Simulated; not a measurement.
# Ni (Fm-3m) as a conductor: channels at the Fermi level, part 3 of 4

Aim: how many channels does Ni (Fm-3m) offer at the Fermi level, and how does that depend on direction?

unnamed code; plane-wave DFT, PBE, PAW files, collinear spin; ballistic transport by layer matching (Landauer), zero bias.

So far, lead conductance per cell (G₀): step 3 (current along the normal of (100)) 1.46.

### Step 6. Current along the normal of (211)

The cell is set up so that its first two vectors span the (211) plane. A perfect crystal passes every channel, so the count of right-moving states at the Fermi level is the result.

System of this step: Ni. Symmetry: Fm-3m, No. 225, cubic system. Conventional cell: a = 3.524 Å, b = 3.524 Å, c = 3.524 Å, α = 90.00°, β = 90.00°, γ = 90.00°. Nearest to Ni lie 12 Ni at 2.49 Å. built on the (2 1 1) plane.

File input.yaml:

```yaml
crystal:
  lattice:
    - [6.1037470459, 0.0, 0.0]
    - [0.0, 2.4918442969, 0.0]
    - [0.0, 0.0, 4.3160009268]
  atoms:
    - { symbol: Ni, position: [0.0, 0.0, 0.0], spin: 1.0 }
    - { symbol: Ni, position: [0.3333333333, 0.5, 0.1666666667], spin: 1.0 }
    - { symbol: Ni, position: [0.6666666667, 0.0, 0.3333333333], spin: 1.0 }
    - { symbol: Ni, position: [0.0, 0.5, 0.5], spin: 1.0 }
    - { symbol: Ni, position: [0.3333333333, 0.0, 0.6666666667], spin: 1.0 }
    - { symbol: Ni, position: [0.6666666667, 0.5, 0.8333333333], spin: 1.0 }
magnetization:
  spin_polarized: true
hamiltonian:
  xc: pbe
scf:
  occupations: { method: fermi_dirac, width: 0.05 }
kpoints:
  mp_grid: { grid: [7, 16, 9] }
output:
  transmission:
    leads: [[0, 0]]
    kmesh: [14, 34]
    e_range: [-0.27, 0.27]
    de: 0.036
```

Command:

```console
> dft run input.yaml --threads 4 --pin off --max-ram 14336MiB --backend cpu --events-out ev --progress --plain --runs-dir out
```

Numbers of over 12 decimals in the logs are rounded to 6 here.

What it wrote:

```text
[...]
Crystal: 6 atoms, lattice volume = 65.645 Å³
Basis set: ecut = 420 eV, 1259 PW (Γ)
Bands: 69, of which v1, the nominal top of the filled ones, is band 54 counted from 1 (53 counted from 0)
Symmetry: 24 space group operations
[...]
k-points: 288 of 1008
[...]
Starting moments: Σ|m| = 6 μB on 6 of 6 sites
[...]
SCF iter  13: F=-35038.364869 eV  HF=-35038.364869 eV  |F-HF|=2.18e-11  |Δ(HF+E_count)|=  1.38e-10  Δρ=4.93e-7 (↑1.72e-7 ↓4.93e-7)  dr2=4.64e-11  dr2_m=2.48e-11  M=3.804 μB ∫|m|=4.355 μB  ethr=1.01e-12  ⟨swp⟩=6.4  Hψ=156574  notcnv=0
SCF 1 converged in 13 iterations: F = -35038.364869 eV  dr2 = 4.64e-11
[...]
transmission: 174 of 1728 steps passed
transmission: 348 of 1728 steps passed
[...]
transmission: 1728 of 1728 steps passed
SCF converged after 13 iterations
Magnetization: 3.8039 μB (55.9020 up, 52.0980 down)
Absolute magnetization: 4.3593 μB (∫|ρ↑−ρ↓|, with the PAW one-centre terms)
[...]
Per-site moments (μB) at R_I (Å): [(0.673094, 1.027886), (0.673094, 1.027886), (0.673094, 1.027886), (0.673094, 1.027886), (0.673094, 1.027886), (0.673094, 1.027886)]
Free energy (F): -35038.364869 eV
[...]
Internal energy: -35038.279325 eV  (E = F + TS)
E sigma→0 (E₀):  -35038.322097 eV
Entropy (-TS):   -0.085544 eV (-14.257 meV/atom)
Fermi energy:    18.061734 eV
[...]
--- Band table (eV; the first three rows and the last of 576) ---
  k-point 0 ↑: bands = [... 50 lower, 17.1088, 17.1088, 17.4666, 17.4666, 17.4992, 17.5708, 17.5716, 19.6568, ... 11 higher]
  k-point 1 ↑: bands = [... 50 lower, 17.2161, 17.3470, 17.3836, 17.4493, 17.4551, 17.4612, 17.5422, 18.4991, ... 11 higher]
  k-point 2 ↑: bands = [... 50 lower, 17.2137, 17.2959, 17.3070, 17.3604, 17.3826, 17.5197, 17.6294, 17.7391, ... 11 higher]
  k-point 287 ↓: bands = [... 50 lower, 18.2194, 18.2194, 18.4536, 18.4536, 19.7696, 19.7696, 19.8188, 19.8188, ... 11 higher]
--- Transmission ---
  basis      : 133 plane waves across, 6 finite elements along
  points     : 144, standing for a mesh of 14 x 34
[...]
crystal 0  : Ni6, at the sites [0, 0], period 4.3160 Å: whole cells are its period
[...]
filled         : 4.3 meV under the level at which it is neutral
    channels       : 1.918067e0 up, 5.176471e0 down
[...]
slowest decay  : 0.0841 /Å at (0.3571, 0.5000)
```

Elapsed: 18 min, on 4 threads of Arm Neoverse V1, shared host; peak memory 1.8 GiB.

Numbers from this step:

```yaml
free_energy: -35038.3649 eV
energy_at_zero_smearing: -35038.3221 eV
magnetization: 3.804 μB
absolute_magnetization: 4.359 μB
site_moments: 0.6731, 0.6731, 0.6731, 0.6731, 0.6731, 0.6731 μB
cell_area: 15.21 Å²
ballistic_conductance_of_the_lead: 1.79e15 S/m²
lead_conductance_per_cell: 3.506 G₀
```

Per spin. The open channels, zone mean by energy, zero at the Fermi level:

| energy (eV) | lead up | lead down |
| --- | --- | --- |
| -0.270 | 1.73 | 4.39 |
| -0.234 | 1.75 | 4.49 |
| -0.198 | 1.79 | 4.49 |
| -0.162 | 1.84 | 4.65 |
| -0.126 | 1.85 | 4.79 |
| -0.090 | 1.87 | 4.83 |
| -0.054 | 1.88 | 4.96 |
| -0.018 | 1.88 | 5.11 |
| 0.018 | 1.92 | 5.18 |
| 0.054 | 1.93 | 5.20 |
| 0.090 | 1.94 | 5.41 |
| 0.126 | 1.98 | 5.25 |
| 0.162 | 2.00 | 4.63 |
| 0.198 | 2.00 | 3.92 |
| 0.234 | 2.01 | 3.52 |
| 0.270 | 2.01 | 3.23 |

Open channels over k1 and k2. At -0.0180 eV from the Fermi level (the log's summary may quote the solved energy on the other side of it), spin up.

Values, 22 rows by 14 columns, each cell a mean:
```
2.00 2.00 1.00 0.35 0.35 0.35 0.00 0.00 0.00 0.35 0.35 0.35 1.00 2.00
2.00 2.00 1.71 1.06 1.06 1.00 0.71 0.71 0.71 1.00 1.06 1.06 1.71 2.00
2.00 2.00 2.00 2.00 2.00 1.00 1.00 1.00 1.00 1.00 2.00 2.00 2.00 2.00
2.00 2.00 2.00 2.00 2.00 1.76 1.00 1.00 1.00 1.76 2.00 2.00 2.00 2.00
2.00 2.00 2.00 2.00 2.00 2.00 1.47 1.00 1.47 2.00 2.00 2.00 2.00 2.00
2.00 2.00 2.00 2.00 2.00 2.00 2.00 1.35 2.00 2.00 2.00 2.00 2.00 2.00
2.00 2.00 2.00 2.00 2.00 2.00 2.00 3.00 2.00 2.00 2.00 2.00 2.00 2.00
2.00 2.00 2.00 2.00 2.00 2.24 2.88 3.00 2.88 2.24 2.00 2.00 2.00 2.00
2.00 2.00 2.00 2.00 2.59 3.00 3.00 3.00 3.00 3.00 2.59 2.00 2.00 2.00
2.00 2.29 2.29 2.94 3.00 3.00 3.00 3.00 3.00 3.00 3.00 2.94 2.29 2.29
2.00 2.35 3.00 3.00 3.00 3.00 3.00 3.00 3.00 3.00 3.00 3.00 3.00 2.35
2.00 2.65 2.65 3.00 3.00 3.00 3.00 3.00 3.00 3.00 3.00 3.00 2.65 2.65
2.00 2.00 2.00 2.29 2.94 3.00 3.00 3.00 3.00 3.00 2.94 2.29 2.00 2.00
2.00 2.00 2.00 2.00 2.00 2.59 3.00 3.00 3.00 2.59 2.00 2.00 2.00 2.00
2.00 2.00 2.00 2.00 2.00 2.00 2.24 3.00 2.24 2.00 2.00 2.00 2.00 2.00
2.00 2.00 2.00 2.00 2.00 2.00 2.00 2.06 2.00 2.00 2.00 2.00 2.00 2.00
2.00 2.00 2.00 2.00 2.00 2.00 1.82 1.00 1.82 2.00 2.00 2.00 2.00 2.00
2.00 2.00 2.00 2.00 2.00 2.00 1.00 1.00 1.00 2.00 2.00 2.00 2.00 2.00
2.00 2.00 2.00 2.00 2.00 1.12 1.00 1.00 1.00 1.12 2.00 2.00 2.00 2.00
2.00 2.00 2.00 1.41 1.41 1.00 1.00 1.00 1.00 1.00 1.41 1.41 2.00 2.00
2.00 2.00 1.06 0.71 0.71 0.71 0.06 0.06 0.06 0.71 0.71 0.71 1.06 2.00
2.00 2.00 0.35 0.00 0.00 0.00 0.00 0.00 0.00 0.00 0.00 0.00 0.35 2.00
```
Columns: k1 (b1) from -0.5 to 0.429; rows upwards: k2 (b2) from -0.5 to 0.471.

Open channels over k1 and k2. At -0.0180 eV from the Fermi level (the log's summary may quote the solved energy on the other side of it), spin down.

Ten even steps from '0' (2.00) to '9' (8.18), each cell a mean:
```
00003566653000
00115898985110
64578778778754
43555455545553
33444433344443
33444455544443
33444566654443
33456666666543
33466666666643
33447799977443
33448999998443
33448899988443
33456677766543
33356666666533
33445666665443
33444456544443
33444443444443
33444344434443
64567667667654
22247999997422
00003566653000
20003666663000
```
Columns: k1 (b1) from -0.5 to 0.429; rows upwards: k2 (b2) from -0.5 to 0.471.

Spin up, k parallel (0, 0); listed up to 1.5 Å⁻¹. The Im kz of the slowest decaying states by energy, zero at the Fermi level:

| energy (eV) | decay 1 (Å⁻¹) | decay 2 (Å⁻¹) | decay 3 (Å⁻¹) | decay 4 (Å⁻¹) |
| --- | --- | --- | --- | --- |
| -0.270 | 0.220 | 0.303 | 0.398 | 0.749 |
| -0.234 | 0.238 | 0.324 | 0.417 | 0.755 |
| -0.198 | 0.254 | 0.343 | 0.436 | 0.761 |
| -0.162 | 0.270 | 0.360 | 0.453 | 0.767 |
| -0.126 | 0.286 | 0.377 | 0.469 | 0.774 |
| -0.090 | 0.300 | 0.392 | 0.485 | 0.780 |
| -0.054 | 0.314 | 0.407 | 0.499 | 0.786 |
| -0.018 | 0.328 | 0.421 | 0.513 | 0.792 |
| 0.018 | 0.342 | 0.434 | 0.527 | 0.798 |
| 0.054 | 0.355 | 0.447 | 0.540 | 0.804 |
| 0.090 | 0.368 | 0.459 | 0.552 | 0.810 |
| 0.126 | 0.380 | 0.470 | 0.564 | 0.815 |
| 0.162 | 0.393 | 0.482 | 0.575 | 0.821 |
| 0.198 | 0.405 | 0.492 | 0.586 | 0.827 |
| 0.234 | 0.418 | 0.503 | 0.597 | 0.833 |
| 0.270 | 0.430 | 0.512 | 0.607 | 0.839 |

Spin down, k parallel (0, 0); listed up to 1.5 Å⁻¹. The Im kz of the slowest decaying states by energy, zero at the Fermi level:

| energy (eV) | decay 1 (Å⁻¹) | decay 2 (Å⁻¹) | decay 3 (Å⁻¹) | decay 4 (Å⁻¹) |
| --- | --- | --- | --- | --- |
| -0.270 | 0.0617 | 0.577 | 0.587 | 0.773 |
| -0.234 | 0.594 | 0.598 | 0.781 | 0.854 |
| -0.198 | 0.601 | 0.618 | 0.788 | 0.862 |
| -0.162 | 0.608 | 0.636 | 0.794 | 0.869 |
| -0.126 | 0.614 | 0.654 | 0.801 | 0.877 |
| -0.090 | 0.621 | 0.671 | 0.808 | 0.884 |
| -0.054 | 0.628 | 0.687 | 0.814 | 0.892 |
| -0.018 | 0.634 | 0.703 | 0.820 | 0.899 |
| 0.018 | 0.640 | 0.717 | 0.827 | 0.906 |
| 0.054 | 0.647 | 0.731 | 0.833 | 0.913 |
| 0.090 | 0.165 | 0.653 | 0.745 | 0.839 |
| 0.126 | 0.286 | 0.659 | 0.758 | 0.845 |
| 0.162 | 0.424 | 0.666 | 0.771 | 0.850 |
| 0.198 | 0.0727 | 0.660 | 0.672 | 0.783 |
| 0.234 | 0.153 | 0.678 | 0.794 | 0.858 |
| 0.270 | 0.202 | 0.684 | 0.805 | 0.867 |

The ballistic conductance of the lead is 1.8e15 S/m², 5.0 % over the 1.7e15 S/m² of the last finished run.

### Step 7. Figures of merit

This step: plane-wave DFT, PBE, PAW files, collinear spin; ballistic transport by layer matching (Landauer), zero bias; Drude sums at 300 K from the states by energy.

This step gave:

```yaml
neutral_level: 0.006558 eV from the run's Fermi level
dos_at_the_fermi_level: 1.688 states/eV a cell
dos_at_the_fermi_level_per_atom: 1.688 states/eV an atom
plasma_energies: 7.005, 7.005, 7.005 eV
r_m_s_fermi_speed: 348821 m/s
resistivity_x_relaxation_time_principal_values: 9.97e-22, 9.97e-22, 9.97e-22 Ω m s
resistivity_x_relaxation_time: 9.97e-22 Ω m s
dos_at_fermi_up: 0.1732 states/eV a cell
dos_at_fermi_dn: 1.515 states/eV a cell
```

Conductivity over relaxation time, 300 K, Cartesian axes of the cell (S/(m s)):

```
1002769999999999934464                      0                      0
                     0 1002769999999999934464                      0
                     0                      0 1002769999999999934464
```

The density of states, thermal kernel of 300 K by energy, zero at the neutral level; read off at these points:

| energy (eV) | density of states, thermal kernel of 300 K (states/eV a cell) |
| --- | --- |
| -1.50 | 3.10 |
| -1.40 | 2.75 |
| -1.35 | 2.61 |
| -1.25 | 2.38 |
| -1.20 | 2.32 |
| -1.10 | 2.27 |
| -1.00 | 2.44 |
| -0.95 | 2.58 |
| -0.85 | 2.91 |
| -0.75 | 3.50 |
| -0.70 | 3.73 |
| -0.60 | 3.23 |
| -0.55 | 2.51 |
| -0.45 | 1.40 |
| -0.35 | 1.27 |
| -0.30 | 1.28 |
| -0.20 | 1.33 |
| -0.10 | 1.44 |
| -0.05 | 1.54 |
| 0.00 | 1.69 |
| 0.05 | 1.95 |
| 0.10 | 2.26 |
| 0.20 | 1.83 |
| 0.30 | 1.18 |
| 0.35 | 0.966 |
| 0.45 | 0.434 |
| 0.55 | 0.364 |
| 0.60 | 0.358 |
| 0.70 | 0.349 |
| 0.75 | 0.345 |
| 0.85 | 0.338 |
| 0.95 | 0.331 |
| 1.00 | 0.327 |
| 1.10 | 0.321 |
| 1.20 | 0.316 |
| 1.25 | 0.313 |
| 1.35 | 0.308 |
| 1.40 | 0.305 |
| 1.50 | 0.300 |

Table of squared plasma energy, xx = yy = zz by chemical potential, zero at the neutral level:

| chemical potential (eV) | squared plasma energy, xx = yy = zz (eV²) |
| --- | --- |
| -1.50 | 47.7 |
| -1.40 | 48.5 |
| -1.35 | 48.4 |
| -1.25 | 48.5 |
| -1.20 | 48.5 |
| -1.10 | 48.1 |
| -1.00 | 48.2 |
| -0.95 | 48.5 |
| -0.85 | 48.4 |
| -0.75 | 46.7 |
| -0.70 | 44.8 |
| -0.60 | 40.2 |
| -0.55 | 38.8 |
| -0.45 | 39.3 |
| -0.35 | 41.7 |
| -0.30 | 42.9 |
| -0.20 | 45.4 |
| -0.10 | 47.7 |
| -0.05 | 48.5 |
| 0.00 | 49.1 |
| 0.05 | 49.5 |
| 0.10 | 49.4 |
| 0.20 | 48.7 |
| 0.30 | 49.9 |
| 0.35 | 50.7 |
| 0.45 | 53.3 |
| 0.55 | 56.9 |
| 0.60 | 58.6 |
| 0.70 | 62.0 |
| 0.75 | 63.7 |
| 0.85 | 66.9 |
| 0.95 | 70.1 |
| 1.00 | 71.6 |
| 1.10 | 74.5 |
| 1.20 | 77.3 |
| 1.25 | 78.7 |
| 1.35 | 81.3 |
| 1.40 | 82.6 |
| 1.50 | 85.0 |

The last column is rho x lambda for a spherical Fermi surface alone. Sharvin, by row:

| run | G per area (S/m²) | 0.75 / (G per area) (Ω m²) |
| --- | --- | --- |
| hkl100 | 1.82e15 | 4.11e-16 |
| hkl110 | 1.80e15 | 4.17e-16 |
| hkl111 | 1.70e15 | 4.41e-16 |
| hkl211 | 1.79e15 | 4.20e-16 |

### Step 8. Transmission mesh of span 20 Å

This rung of the mesh ladder takes 10×10 points.

This step: plane-wave DFT, PBE, PAW files, collinear spin; ballistic transport by layer matching (Landauer), zero bias.

System of this step: Ni. It takes space group Fm-3m (No. 225, cubic). Conventional cell: a = 3.524 Å, b = 3.524 Å, c = 3.524 Å, α = 90.00°, β = 90.00°, γ = 90.00°. Nearest to Ni lie 12 Ni at 2.49 Å. built on the (1 1 1) plane.

File input.yaml:

```yaml
crystal:
  lattice:
    - [2.4918442969, 0.0, 0.0]
    - [-1.2459221485, 2.1580004634, 0.0]
    - [0.0, 0.0, 6.1037470459]
  atoms:
    - { symbol: Ni, position: [0.0, 0.0, 0.0], spin: 1.0 }
    - { symbol: Ni, position: [0.3333333333, 0.6666666667, 0.3333333333], spin: 1.0 }
    - { symbol: Ni, position: [0.6666666667, 0.3333333333, 0.6666666667], spin: 1.0 }
magnetization:
  spin_polarized: true
hamiltonian:
  xc: pbe
scf:
  occupations: { method: fermi_dirac, width: 0.05 }
kpoints:
  mp_grid: { grid: [18, 18, 7] }
output:
  transmission:
    leads: [[0, 0]]
    kmesh: [10, 10]
    e_range: [-0.27, 0.27]
    de: 0.036
```

What it wrote:

```text
[...]
Crystal: 3 atoms, lattice volume = 32.822 Å³
Basis set: ecut = 420 eV, 603 PW (Γ)
Bands: 35, of which v1, the nominal top of the filled ones, is band 27 counted from 1 (26 counted from 0)
Symmetry: 36 space group operations
[...]
k-points: 229 of 2268
[...]
Starting moments: Σ|m| = 3 μB on 3 of 3 sites
[...]
SCF iter  12: F=-17519.184716 eV  HF=-17519.184716 eV  |F-HF|=1.22e-9  |Δ(HF+E_count)|=   3.94e-9  Δρ=2.05e-6 (↑7.82e-7 ↓2.05e-6)  dr2=1.49e-9  dr2_m=1.41e-10  M=1.899 μB ∫|m|=2.173 μB  ethr=1.84e-11  ⟨swp⟩=6.5  Hψ=47844  notcnv=0
SCF 1 converged in 12 iterations: F = -17519.184716 eV  dr2 = 1.49e-9
[...]
transmission: 24 of 224 steps passed
transmission: 48 of 224 steps passed
[...]
transmission: 224 of 224 steps passed
SCF converged after 12 iterations
Magnetization: 1.8989 μB (27.9494 up, 26.0506 down)
Absolute magnetization: 2.1755 μB (∫|ρ↑−ρ↓|, with the PAW one-centre terms)
[...]
Per-site moments (μB) at R_I (Å): [(0.671865, 1.027886), (0.671865, 1.027886), (0.671865, 1.027886)]
Free energy (F): -17519.184716 eV
[...]
Internal energy: -17519.143288 eV  (E = F + TS)
E sigma→0 (E₀):  -17519.164002 eV
Entropy (-TS):   -0.041428 eV (-13.809 meV/atom)
Fermi energy:    18.059891 eV
[...]
--- Band table (eV; the first three rows and the last of 458) ---
  k-point 0 ↑: bands = [... 23 lower, 15.7616, 16.7899, 16.7899, 17.1073, 17.1073, 17.1073, 17.1073, 28.4254, ... 4 higher]
  k-point 1 ↑: bands = [... 23 lower, 16.1612, 16.7812, 16.7812, 16.9529, 16.9529, 17.2562, 17.2562, 26.4529, ... 4 higher]
  k-point 2 ↑: bands = [... 23 lower, 16.7601, 16.7601, 16.8266, 16.8266, 16.9386, 17.3717, 17.3717, 24.8043, ... 4 higher]
  k-point 228 ↓: bands = [... 23 lower, 17.1710, 18.1937, 18.1937, 18.1937, 23.1266, 23.1266, 23.1266, 24.8164, ... 4 higher]
--- Transmission ---
  basis      : 55 plane waves across, 8 finite elements along
  points     : 14, standing for a mesh of 10 x 10
[...]
crystal 0  : Ni3, at the sites [0, 0], period 6.1037 Å: whole cells are its period
[...]
filled         : 0.1 meV under the level at which it is neutral
    channels       : 6.300000e-1 up, 1.820000e0 down
[...]
slowest decay  : 0.1381 /Å at (0.0000, 0.0000)
```

It took 24 s on 4 threads; peak memory 0.68 GiB.

The run finished with changed settings (output.transmission.kmesh = [10, 10]); it serves as a test.

### Step 9. Transmission mesh of span 40 Å

This rung of the mesh ladder takes 20×20 points.

input.yaml, as its differences from that of step 8:

```diff
@@ -20,3 +20,3 @@
     leads: [[0, 0]]
-    kmesh: [10, 10]
+    kmesh: [20, 20]
     e_range: [-0.27, 0.27]
```

What it wrote:

```text
[...]
Crystal: 3 atoms, lattice volume = 32.822 Å³
Basis set: ecut = 420 eV, 603 PW (Γ)
Bands: 35, of which v1, the nominal top of the filled ones, is band 27 counted from 1 (26 counted from 0)
Symmetry: 36 space group operations
[...]
k-points: 229 of 2268
[...]
Starting moments: Σ|m| = 3 μB on 3 of 3 sites
[...]
SCF iter  12: F=-17519.184716 eV  HF=-17519.184716 eV  |F-HF|=1.22e-9  |Δ(HF+E_count)|=   3.94e-9  Δρ=2.05e-6 (↑7.82e-7 ↓2.05e-6)  dr2=1.49e-9  dr2_m=1.41e-10  M=1.899 μB ∫|m|=2.173 μB  ethr=1.84e-11  ⟨swp⟩=6.5  Hψ=47844  notcnv=0
SCF 1 converged in 12 iterations: F = -17519.184716 eV  dr2 = 1.49e-9
[...]
transmission: 72 of 704 steps passed
transmission: 144 of 704 steps passed
[...]
transmission: 704 of 704 steps passed
SCF converged after 12 iterations
Magnetization: 1.8989 μB (27.9494 up, 26.0506 down)
Absolute magnetization: 2.1755 μB (∫|ρ↑−ρ↓|, with the PAW one-centre terms)
[...]
Per-site moments (μB) at R_I (Å): [(0.671865, 1.027886), (0.671865, 1.027886), (0.671865, 1.027886)]
Free energy (F): -17519.184716 eV
[...]
Internal energy: -17519.143288 eV  (E = F + TS)
E sigma→0 (E₀):  -17519.164002 eV
Entropy (-TS):   -0.041428 eV (-13.809 meV/atom)
Fermi energy:    18.059891 eV
[...]
--- Band table (eV; the first three rows and the last of 458) ---
  k-point 0 ↑: bands = [... 23 lower, 15.7616, 16.7899, 16.7899, 17.1073, 17.1073, 17.1073, 17.1073, 28.4254, ... 4 higher]
  k-point 1 ↑: bands = [... 23 lower, 16.1612, 16.7812, 16.7812, 16.9529, 16.9529, 17.2562, 17.2562, 26.4529, ... 4 higher]
  k-point 2 ↑: bands = [... 23 lower, 16.7601, 16.7601, 16.8266, 16.8266, 16.9386, 17.3717, 17.3717, 24.8043, ... 4 higher]
  k-point 228 ↓: bands = [... 23 lower, 17.1710, 18.1937, 18.1937, 18.1937, 23.1266, 23.1266, 23.1266, 24.8164, ... 4 higher]
--- Transmission ---
  basis      : 55 plane waves across, 8 finite elements along
  points     : 44, standing for a mesh of 20 x 20
[...]
crystal 0  : Ni3, at the sites [0, 0], period 6.1037 Å: whole cells are its period
[...]
filled         : 5.3 meV under the level at which it is neutral
    channels       : 6.225000e-1 up, 1.775000e0 down
[...]
slowest decay  : 0.0484 /Å at (0.4500, 0.0500)
```

Elapsed: 44 s, on 4 threads; peak memory 0.67 GiB.

The run finished with changed settings (output.transmission.kmesh = [20, 20]); it serves as a test.

[end of part 3 of 4]

[Logs are printed without paths, hosts, clocks, repeated set-up lines and the standing remarks that a program may print on its own settings, such as how far it seeks lower states.]

[Hosts, paths, dates, database ids (printed as entryN), source tags and the programs' standing remarks are cut or masked in the printed files.]
